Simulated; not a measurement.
## A low-energy model for TcCl2 (1T sheet): bands, U and J

Aim: U, U′ and J for the Tc t2g shell of TcCl2 (1T sheet).

Program: an electronic-structure code. Level of theory: non-magnetic PBEsol, then constrained RPA, plane waves, PAW. Results are calculated unless marked as measured.

### 1. The structure

The cell holds 3 atoms: 1 Tc and 2 Cl. Its edges and angles: a = 3.234 Å, b = 3.234 Å, c = 30.112 Å, α = 90.0°, β = 90.0°, γ = 120.0°. Vacuum lies along c.

The structure was relaxed with PBEsol. The structure was generated from a model, not taken from a measurement. At the settings of the band run the largest force is still 0.11 eV/Å. The runs that relaxed it are not among those shown. The program's search for lower electronic states was switched off, so nothing shows that the state found is the lowest. The default PAW set here is soft_2. Its files were made with PBE. The Coulomb interaction is cut off across the vacuum.

### 2. PBEsol bands and orbital weights

This step: DFT, PBEsol, plane waves, PAW.

input.yaml

```yaml
crystal:
  lattice:
    - [-2.28695259, 0.0, -2.28695259]
    - [0.0, 2.28695259, 2.28695259]
    - [17.38503569, 17.38503569, -17.38503569]
  atoms:
    - { symbol: Tc, position: [0.0, 0.0, 0.3180797022] }
    - { symbol: Cl, position: [0.3333333333, 0.6666666667, 0.3689287718] }
    - { symbol: Cl, position: [0.6666666667, 0.3333333333, 0.2672306326] }
  periodic: [true, true, false]
kpoints:
  mp_grid: { grid: [12, 12, 1] }
  band_path:
    path:
      - [0.0, 0.0, 0.0]
      - [0.5, 0.0, 0.0]
      - [0.33333333, 0.33333333, 0.0]
      - [0.0, 0.0, 0.0]
    npoints: 10
hamiltonian:
  xc: pbesol
scf:
  occupations: { method: gaussian, width: 0.08 }
  n_extra_bands: 19
  max_iter: 150
  lower_state_search: "off"
output:
  eigenvalues: true
  forces: true
  stress: true
  fatbands: true
  write_density: true
  write_potential: true
  elf: true
  volumetric_format: npy
```

The run is started by

```console
dft run input.yaml --threads 4 --pin off --max-ram 14745MiB --backend cpu --events-out ev --progress --plain --runs-dir out
```

Numbers of over 12 decimals in the logs are rounded to 6 here.

The program printed:

```text
scf.n_extra_bands = 19 over 15 filled bands (N_el = 29.0): the run solves 34 bands
Engine: dft, aarch64-unknown-linux-gnu
Pseudopotentials: kind: paw
Pseudopotential: Tc, paw, valence charge 15, recommended cutoff 500 eV (normal), Tc.paw
Pseudopotential: Cl, paw, valence charge 7, recommended cutoff 420 eV (normal), Cl.paw
Functional definition: PBEsol
  exchange = pbesol_x
  correlation = pbesol_c
Crystal: 3 atoms, lattice volume = 272.779 Å³
Basis set: ecut = 500 eV, 6859 PW (Γ), exchange–correlation on 48×48×450 points (8 copies of the dense FFT grid, shifted against one another)
Bands: 34, of which v1, the nominal top of the filled ones, is band 15 counted from 1 (14 counted from 0)
Symmetry: 12 space group operations
Space group: P-3m1 (ITA 164), of the structure as read, at distance tolerance 6.5e-5 Å
k-points: 19 of 144
Non-local potential: Tc, projectors of the file, l = 0: 3, l = 1: 3, l = 2: 2, l = 3: 2
Non-local potential: Cl, projectors of the file, l = 0: 2, l = 1: 2, l = 2: 2
PAW form: soft (Blöchl's): semilocal exchange-correlation on the pseudo side does not see the compensation charge
PAW frozen core: Tc, regenerated for the run's functional, and the local potential with it (the file was generated under x = pbe(κ = 0.804, μ = 0.219515), c = pbe(β = 0.066725))
PAW frozen core: Cl, regenerated for the run's functional, and the local potential with it (the file was generated under x = pbe(κ = 0.804, μ = 0.219515), c = pbe(β = 0.066725))
PAW one-centre angular grid: Tc, 590 points (default); XC on 64 Gauss nodes
PAW one-centre angular grid: Cl, 110 points (default); XC on 64 Gauss nodes
Initial density: superposition of atomic densities (neutral atoms: chi_scale 0, normalization atom)
Initial wavefunctions: pseudopotential atomic-orbital guess
Functional: x = pbesol(κ = 0.804, μ = 0.123457), c = pbesol(β = 0.046)
SCF iter   1: F=—  HF=-7460.735194 eV  |F-HF|=—  |Δ(HF+E_count)|=         —  Δρ=3.10e-2  dr2=4.14e0  ethr=3.10e-3  ⟨swp⟩=12.0  Hψ=5246  notcnv=0  defer=136
preconditioner: auto → LDOS  [insulator: Δε(μ)=0.170 eV  Ē_g=15.460 eV  σ=0.080 eV  W_gap=0.79  n_scr=16 (ndim 8)  ℏωp=10.3 eV  f_vac=0.774  D(μ)=1.36/eV (n_scr^D=8)  ε∞_Penn≈1.4  β→1.0]
SCF iter   2: F=—  HF=-7460.936989 eV  |F-HF|=—  |Δ(HF+E_count)|=   2.02e-1  Δρ=2.58e-2  dr2=5.31e0  ethr=3.10e-3  ⟨swp⟩=4.9  Hψ=1457  notcnv=0  defer=243
SCF iter   3: F=—  HF=-7459.941297 eV  |F-HF|=—  |Δ(HF+E_count)|=   9.96e-1  Δρ=6.28e-3  dr2=3.69e-2  ethr=3.10e-3  ⟨swp⟩=3.1  Hψ=1201  notcnv=0  defer=231
SCF iter   4: F=—  HF=-7459.939559 eV  |F-HF|=—  |Δ(HF+E_count)|=   1.74e-3  Δρ=1.50e-3  dr2=5.99e-3  ethr=1.27e-4  ⟨swp⟩=3.3  Hψ=1281  notcnv=0  defer=243
SCF iter   5: F=—  HF=-7459.938120 eV  |F-HF|=—  |Δ(HF+E_count)|=   1.44e-3  Δρ=3.52e-4  dr2=2.41e-4  ethr=2.07e-5  ⟨swp⟩=3.4  Hψ=954  notcnv=0  defer=243
SCF iter   6: F=—  HF=-7459.938255 eV  |F-HF|=—  |Δ(HF+E_count)|=   1.36e-4  Δρ=1.62e-4  dr2=6.49e-5  ethr=8.30e-7  ⟨swp⟩=3.7  Hψ=943  notcnv=0  defer=243
SCF iter   7: F=—  HF=-7459.938268 eV  |F-HF|=—  |Δ(HF+E_count)|=   1.25e-5  Δρ=4.85e-5  dr2=6.13e-6  ethr=2.24e-7  ⟨swp⟩=2.5  Hψ=805  notcnv=0  defer=243
SCF iter   8: F=—  HF=-7459.938272 eV  |F-HF|=—  |Δ(HF+E_count)|=   4.49e-6  Δρ=1.25e-5  dr2=4.04e-7  ethr=2.11e-8  ⟨swp⟩=2.5  Hψ=716  notcnv=0  defer=243
SCF iter   9: F=-7459.938273 eV  HF=-7459.938273 eV  |F-HF|=3.01e-8  |Δ(HF+E_count)|=   6.08e-7  Δρ=2.22e-6  dr2=1.18e-8  ethr=3.45e-10  ⟨swp⟩=31.4  Hψ=8812  notcnv=0
SCF 1 converged in 9 iterations: F = -7459.938273 eV  dr2 = 1.18e-8
  greatest PAW one-centre occupation: 0.989 electrons in one spin orbital (limit 2), on the Tc atom at site 0 (counted from 0), in its partial waves of l = 0
NSCF: frozen V_eff on 31 k-points
WARN: The input density's exchange-correlation potential varies sharply where the density is thin. Do not read a vacuum level from v_tot or v_xc, or from such a field of the output density. On a cell that repeats whose density bears no net charge and no dipole along the vacuum's axis use v_es (v_loc + v_h of the components); under efield.dipole_correction with no amplitude use v_es + v_field, which holds any external [...]
SCF converged after 9 iterations
Free energy (F): -7459.938273 eV
Harris-Foulkes:  -7459.938273 eV  (|F-HF|=3.01e-8)
Internal energy: -7459.931602 eV  (E = F + TS)
E sigma→0 (E₀):  -7459.934937 eV
Entropy (-TS):   -0.006671 eV (-2.224 meV/atom)
Fermi energy:    -3.820205 eV
--- Per-component energies (eV) ---
  E_band       = -637.049563
  E_kinetic    = 950.514981
  E_local      = -53911.173137  (includes V_loc(G=0)·N_el)
  E_nonlocal   = 347.077328
  E_hartree    = 26314.626287
  E_xc         = -449.272476
  E_vxc        = -536.148937  (∫ρ·V_xc dr)
  E_paw        = -4503.561305  (= ΣΔE_a)
  E_vpaw       = -116.580436  (= ΣTr[D̂ρ^β])
  E_aug_tail   = 0.000061  (compensation charges beyond the density's cutoff)
  E_ewald      = 23791.472950
  E_core_change = 0.383709  (= ΣΔE_core)
  E_smearing   = -0.006671  (= −TS)
  E_closure    = 0.000000  (closes the sum)
  Σ components = -7459.938273   (vs F -7459.938273, Δ=0.00e0)
--- Forces (eV/Å), atoms counted from 1 ---
  atom   1  Tc     0.00000000     0.00000000    -0.00000000
  atom   2  Cl    -0.06362164    -0.06362164     0.06362164
  atom   3  Cl     0.06362164     0.06362164    -0.06362164
  max |Σ_I F_I| component: 0.00e0 eV/Å
--- 2D stress c σ (N/m, compression-positive) ---
        0.348096      -0.174048       0.174048
       -0.174048       0.348096       0.174048
        0.174048       0.174048       0.348096
  P = ½ c Tr σ = 0.5221 N/m
--- Band table (eV; the first three rows and the last of 19) ---
  k-point 0: bands = [... 11 lower, -7.7514, -5.8669, -5.5666, -5.5666, -3.1831, -3.1831, -0.9815 (-0.9817°), -0.3991 (-0.4032°), ... 15 higher]
  k-point 1: bands = [... 11 lower, -7.9223, -5.8294, -5.4625, -5.3729, -3.3362, -3.1844, -0.7390 (-0.7393°), -0.2516 (-0.2561°), ... 15 higher]
  k-point 2: bands = [... 11 lower, -8.2538, -5.9883, -5.1281, -4.9647, -3.4816, -3.1555, -0.1743 (-0.1749°), 0.1578 (0.1531°), ... 15 higher]
  k-point 18: bands = [... 11 lower, -10.1143, -4.6202, -4.6202, -4.4349, -2.5841, -2.5841, 1.8015, 3.0317, ... 15 higher]
  ° read free of the cell's end (the report's vacuum.weakly_bound_levels)
```

Run time: 11 s. Hardware: 4 threads of Arm Neoverse V1, shared host; peak memory 0.74 GiB; 43 s of CPU time.

Electronic bands along the path, in eV, zero at the Fermi level:

```csv
point,band 12,band 13,band 14,band 15,band 16,band 17,band 18,band 19
Γ,-3.93,-2.05,-1.75,-1.75,0.64,0.64,2.84,3.42
halfway,-4.70,-2.47,-0.89,-0.72,0.58,0.76,4.34,4.60
M,-4.88,-3.06,0.08,0.31,1.05,2.02,3.92,4.54
halfway,-5.71,-2.13,-0.20,0.03,0.79,1.85,5.06,5.20
K,-6.29,-0.80,-0.80,-0.61,1.24,1.24,5.62,6.85
halfway,-5.09,-1.83,-1.56,-0.19,0.42,1.04,4.75,4.96
Γ,-3.93,-2.05,-1.75,-1.75,0.64,0.64,2.84,3.42
```

Of the projections kept (Tc 4d, Cl 3p), the largest for each band there; the rest of the weight can lie on other orbitals:

```csv
point,band 12,band 13,band 14,band 15,band 16,band 17,band 18,band 19
Γ,Cl 3p 0.99,Tc 4d 0.79,Tc 4d 0.97,Tc 4d 0.97,Tc 4d 0.58,Tc 4d 0.58,Cl 3p 0.06,-
M,Cl 3p 0.98,Tc 4d 0.86,Tc 4d 1.00,Tc 4d 0.87,Tc 4d 0.64,Tc 4d 0.64,Cl 3p 0.01,Cl 3p 0.07
K,Cl 3p 0.98,Tc 4d 0.81,Tc 4d 0.81,Tc 4d 0.89,Tc 4d 0.66,Tc 4d 0.66,Cl 3p 0.09,Tc 4d 0.04
Γ,Cl 3p 0.99,Tc 4d 0.79,Tc 4d 0.97,Tc 4d 0.97,Tc 4d 0.58,Tc 4d 0.58,Cl 3p 0.06,-
```

Valence density in the ca plane at fractional y = 0.000, with atoms of Tc within 0.2 Å of it. It is the smooth field of the valence electrons, not physical close to the nuclei.

Ten steps, logarithmic in the rise over the least value, from '0' (0.0 e/Å³) to '9' (7.0 e/Å³), each cell a mean:
```
00000000000000000011247999742110000000000000
00000000000000000112335787533211000000000000
00000000000000000123443444344321000000000000
00000000000000000234443333344432000000000000
00000000000000000134443333344431000000000000
00000000000000000123334565433321000000000000
00000000000000000012236898632210000000000000
00000000000000000001248999842100000000000000
```
Columns run along c (16.0 Å, from fractional 0.03 to 0.56 of the cell), rows up along a (3.2 Å). Atoms in or near the plane, at fractional coordinates: Tc at (0.32, 0.00).

ELF in the ca plane at fractional y = 0.000, with atoms of Tc within 0.2 Å of it. It is the smooth field of the valence electrons, not physical close to the nuclei.

Ten even steps from '0' (0.00) to '9' (0.78), each cell a mean:
```
00000000000000000001137878731100000000000000
00000000000000000134433686334421000000000000
00000000000000002578863232368875200000000000
00000000000000014799984222589997410000000000
00000000000000013689984222489986310000000000
00000000000000001356642454246653100000000000
00000000000000000012225898522210000000000000
00000000000000000000149838941000000000000000
```
Columns run along c (16.0 Å, from fractional 0.03 to 0.56 of the cell), rows up along a (3.2 Å). Atoms in or near the plane, at fractional coordinates: Tc at (0.32, 0.00).

### 3. Constrained RPA: Tc t2g, bands v3 to v1, 6×6×1 mesh, medium accuracy

Constrained RPA screens the interaction with every transition except those inside the target bands, which a later many-body model would treat itself.

This step: constrained RPA on PBEsol, plane waves, PAW.

input.yaml, the sections that differ from step 2:

```yaml
kpoints:
  mp_grid: { grid: [12, 12, 1] }
output:
  crpa:
    kmesh: [6, 6, 1]
    target_bands: [v3, v1]
    projections: [{ species: Tc, l: d, shell: 4, orbitals: [dxz, dyz, dxy] }]
  local_orbitals:
    kmesh: [12, 12, 1]
    orbitals: [{ species: Tc, l: d, shell: 4, orbitals: [dxz, dyz, dxy] }]
    window: { bands: [v3, v1] }
    seedname: lo
# crystal, hamiltonian, scf: as in step 2
```

The program printed:

```text
[...]
Crystal: 3 atoms, lattice volume = 272.779 Å³
Basis set: ecut = 500 eV, 6859 PW (Γ)
Bands: 34, of which v1, the nominal top of the filled ones, is band 15 counted from 1 (14 counted from 0)
Symmetry: 12 space group operations
[...]
k-points: 19 of 144
[...]
SCF iter   1: F=—  HF=-7460.735158 eV  |F-HF|=—  |Δ(HF+E_count)|=         —  Δρ=3.10e-2  dr2=4.14e0  ethr=3.10e-3  ⟨swp⟩=11.9  Hψ=5225  notcnv=0  defer=138
[...]
SCF iter   9: F=-7459.938264 eV  HF=-7459.938264 eV  |F-HF|=2.14e-8  |Δ(HF+E_count)|=   6.15e-7  Δρ=2.00e-6  dr2=8.84e-9  ethr=3.45e-10  ⟨swp⟩=19.8  Hψ=6104  notcnv=0
SCF 1 converged in 9 iterations: F = -7459.938264 eV  dr2 = 8.84e-9
[...]
NSCF: frozen V_eff on 22 k-points
[...]
cRPA screening: q 1/36
cRPA screening: q 2/36
cRPA screening: q 8/36 (q-point 3)
cRPA screening: q 14/36 (q-point 4)
cRPA screening: q 17/36 (q-point 8)
cRPA screening: q 23/36 (q-point 9)
cRPA screening: q 35/36 (q-point 15)
SCF converged after 9 iterations
Free energy (F): -7459.938264 eV
[...]
Internal energy: -7459.931593 eV  (E = F + TS)
E sigma→0 (E₀):  -7459.934928 eV
Entropy (-TS):   -0.006671 eV (-2.224 meV/atom)
Fermi energy:    -3.820128 eV
[...]
--- Band table (eV; the first three rows and the last of 19) ---
  k-point 0: bands = [... 11 lower, -7.7513, -5.8668, -5.5666, -5.5666, -3.1831, -3.1831, -0.9804, -0.3981, ... 15 higher]
  k-point 1: bands = [... 11 lower, -7.9222, -5.8293, -5.4624, -5.3728, -3.3361, -3.1843, -0.7378, -0.2507, ... 15 higher]
  k-point 2: bands = [... 11 lower, -8.2538, -5.9883, -5.1280, -4.9646, -3.4816, -3.1555, -0.1729, 0.1586, ... 15 higher]
  k-point 18: bands = [... 11 lower, -10.1142, -4.6201, -4.6201, -4.4348, -2.5840, -2.5840, 1.8016, 3.0319, ... 15 higher]
  the weakly bound empty levels are not read free of the cell's end (no_gap_told)
--- cRPA (band scheme, projected local orbitals): target bands 13..15 (1-based), 3 Wannier function(s), 6×6×1 mesh, 30 bands' worth read of 35 solved, ecut_chi 136.0 eV, v(q+G=0) probe_charge, pair densities all_electron ---
  χ-basis size per q: N_G = 939..1011
  window electrons = 5.0000, filled by tetrahedron_uncorrected; constrained ε̄⁻¹(q = 0, 0) head = 0.604299; min gauge Gram eig = 0.7294
  Kanamori averages over each shell's own Wannier functions (sites counted from 0, functions from 1):
    Site 0, 4D, 3 of 5 d orbitals (Wannier functions 1, 2, 3; wannier90's mr 2, 3, 5):
      screened: U = 3.3134 eV, U' = 2.6473 eV, J = 0.3082 eV
      screened, to within: U = 1.1e-2 eV, U' = 1.1e-2 eV, J = 9.2e-4 eV
      bare: V = 12.1853 eV, V' = 11.2330 eV, J = 0.4491 eV
  Hermiticity witness max|P − P†| over intra, direct and exchange elements: 8.88e-15 eV (screened), 1.38e-17 eV (bare)
  Reality witness max|Im| over intra, direct and exchange elements: 6.90e-17 eV (screened), 3.78e-17 eV (bare)
```

The job ended after 1.8 min (4 threads; peak memory 1.8 GiB).

Numbers from this step:

```
U                                                 : 3.313 eV
U prime (inter-orbital)                           : 2.647 eV
J                                                 : 0.3082 eV
bare V                                            : 12.19 eV
bare J                                            : 0.4491 eV
stated bound on U                                 : 0.01044 eV
U over bare V                                     : 0.2719
electrons in the window                           : 5.000
head of the constrained inverse dielectric matrix : 0.6043
least eigenvalue of the projection's overlap      : 0.7294
target functions                                  : 3
bands in the sums                                 : 30
r.m.s. miss of the model bands                    : 0.001174 eV
width of the target bands                         : 3.370 eV
weight of the projected orbitals in the window    : 0.8592
```

On the Tc t2g shell, screening brings the on-site interaction from 12.2 eV down to U = 3.31 eV.

Kanamori averages over each shell's functions. Crpa shells, by row:

```csv
site,element,shell,orbitals,U (eV),U' (eV),J (eV),bare V (eV),bare V' (eV),bare J (eV),bound on U (eV)
1,Tc,4D,3,3.313,2.647,0.3082,12.19,11.23,0.4491,0.01044
```

Density-density elements U_iijj, eV. U matrix, by row:

```csv
orbital,Tc1 dxz,Tc1 dyz,Tc1 dxy
Tc1 dxz,3.313,2.647,2.647
Tc1 dyz,2.647,3.313,2.647
Tc1 dxy,2.647,2.647,3.313
```

Exchange elements U_ijji, eV. J matrix, by row:

```csv
orbital,Tc1 dxz,Tc1 dyz,Tc1 dxy
Tc1 dxz,-,0.308,0.308
Tc1 dyz,0.308,-,0.308
Tc1 dxy,0.308,0.308,-
```

Projected local orbitals of the target window. Electronic bands along the path, in eV, zero at the Fermi level; # counts the bands kept:

```csv
point,#1,#2,#3
Γ,-2.05,-1.75,-1.75
halfway,-2.47,-0.89,-0.72
M,-3.06,0.08,0.31
halfway,-2.13,-0.20,0.03
K,-0.80,-0.80,-0.61
halfway,-1.83,-1.56,-0.19
Γ,-2.05,-1.75,-1.75
```

The same for Kohn-Sham, solved directly:

```csv
point,#1,#2,#3
Γ,-2.05,-1.75,-1.75
M,-3.06,0.08,0.31
K,-0.80,-0.80,-0.61
Γ,-2.05,-1.75,-1.75
```

The first set of electronic bands as a text plot (rows in eV):

```
    0.2 |                 ********             ***
    0.1 |                 *****   **         **   **
    0.0 |               **     ***  *
   -0.2 |                         ** *     **       **
   -0.3 |             **            * **
   -0.5 |           **               *  *
   -0.6 |           **                ** **           ***
   -0.7 |         **                    ***
   -0.9 |         **
   -1.0 |       **                      *  **            **
   -1.2 |     ****                           **
   -1.3 |                             **     **            **
   -1.4 |   ****                               *****
   -1.6 |   **                       *              ************
   -1.7 |***                                      **         ****
   -1.9 |                           *               *****
   -2.0 |*****                                           ********
   -2.1 |     **                   *
   -2.3 |       **
   -2.4 |         **              *
   -2.6 |                       **
   -2.7 |           **
   -2.8 |             **       *
   -3.0 |               *******
         Γ                   M           K                      Γ
```

Onsite levels, by row:

```csv
orbital,level less Fermi level (eV)
Tc1 dxz,-1.09
Tc1 dyz,-1.09
Tc1 dxy,-1.09
```

Largest distinct elements between sites. Hoppings, by row:

```csv
from,to,cell,distance (Å),t (eV)
Tc1 dxy,Tc1 dxy,1 1 0,3.234,-0.6385
Tc1 dyz,Tc1 dyz,-1 0 0,3.234,0.1421
Tc1 dxy,Tc1 dyz,0 1 0,3.234,0.0316
Tc1 dxy,Tc1 dxy,-3 -3 0,9.703,-0.0267
Tc1 dyz,Tc1 dyz,-2 -1 0,5.602,0.0118
Tc1 dxz,Tc1 dxy,0 -2 0,6.468,0.0118
Tc1 dxz,Tc1 dyz,1 3 0,8.557,0.009
Tc1 dyz,Tc1 dxy,1 -1 0,5.602,-0.0086
Tc1 dxy,Tc1 dxy,-2 -2 0,6.468,-0.0061
Tc1 dxz,Tc1 dxy,-3 -2 0,8.557,0.0058
Tc1 dxy,Tc1 dxy,4 4 0,12.94,-0.0056
Tc1 dyz,Tc1 dyz,-1 1 0,5.602,0.0049
```

(Continued in part 2 of 3.)

[Paths, hosts, dates, memory and timing lines, banners, echoed tables and standing remarks are left out of the program output.]

[Logs are printed without paths, hosts, clocks, repeated set-up lines and the standing remarks that a program may print on its own settings, such as how far it seeks lower states.]

[Runs of the session that timed out or met a known fault of the program may be left out.]

[Hosts, paths, dates, database ids (printed as entryN), source tags and the programs' standing remarks are cut or masked in the printed files.]
